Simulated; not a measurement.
## TiTe2 monolayer (2H): energy less the reference against strain, fitted and tested on a withheld row

System: TiTe2 monolayer (2H), 1 Ti and 2 Te in the cell. From the study “TiTe2 monolayer (2H) under uniaxial strain along a, the zigzag direction, with the width clamped”.

Method: DFT PBE, scalar-relativistic, plane waves, PAW; PAW set soft_1. Settings shared by all rows: cutoff 420 eV, 12×12×1 k-mesh, Gaussian occupations, smearing width 0.01 eV. The width is clamped, so the contraction across the strain that a free sheet shows is left out. At strain (%) -3 and -2 the gap on the mesh is under 0.05 eV, where mesh and smearing no longer suit, so these members are left out. Spin-orbit coupling is left out, which can matter for the heavy elements here. The starting cell was built on a prototype and not taken from a measurement. Only the zone centre was solved, so an instability at another wavevector cannot show here.

Energies are extrapolated to zero smearing, and E0 is that at rest; members with a gap under 0.05 eV are left out; the cell is clamped and the atoms are relaxed; all runs use 12×12×1 k points and Gaussian smearing of 0.01 eV.

Results; the value marked ? is withheld:

| strain (%) | energy less the reference (meV/atom) |
| --- | --- |
| -1 | ? |
| 0 | 0.00 |
| 1 | 0.69 |
| 2 | 2.73 |
| 3 | 6.03 |
| 4 | 10.53 |
| 5 | 16.16 |

Q: Fit the rows given and predict the energy less the reference at strain = -1 %.

**Law.** Counted from rest, the energy starts with the square of the strain, and a cubic term holds the first anharmonic part. In symbols, E = c2 x² + c3 x³, x in %, with energy less the reference in meV/atom.

**Fit.** Least squares on 5 rows gives c2 = 0.70544 and c3 = -0.011811.

```csv
strain (%),computed,fit,computed − fit
1,0.69,0.694,-0.004
2,2.73,2.727,0.003
3,6.03,6.030,0.000
4,10.53,10.531,-0.001
5,16.16,16.160,0.000
```

The cubic term is negative, so stretching costs less than compression of the same size.

**Prediction.** At strain = -1 % the law predicts 0.717 meV/atom. The computed value is 0.72 meV/atom, within one unit of its last digit of the prediction. The row lies beyond the fitted rows, so this is an extrapolation. The miss is of the size of the rounding of the printed values.

Measured cost of this study's runs, whether or not they are used above (PBE, TiTe2, 3 atoms, k-mesh 12×12×1, cutoff 420 eV), all on 4 threads of Arm Neoverse V1, shared host:

| run | runs | wall time |
| --- | --- | --- |
| cell relaxation | 2 | 21 to 38 s each |
| DFPT phonons | 7 | 93 s to 2.5 min each |
| relaxation of atoms | 6 | 50 to 54 s each |

[Logs are printed without paths, hosts, clocks, repeated set-up lines and the standing remarks that a program may print on its own settings, such as how far it seeks lower states.]

[Hosts, paths, dates, database ids (printed as entryN), source tags and the programs' standing remarks are cut or masked in the printed files.]
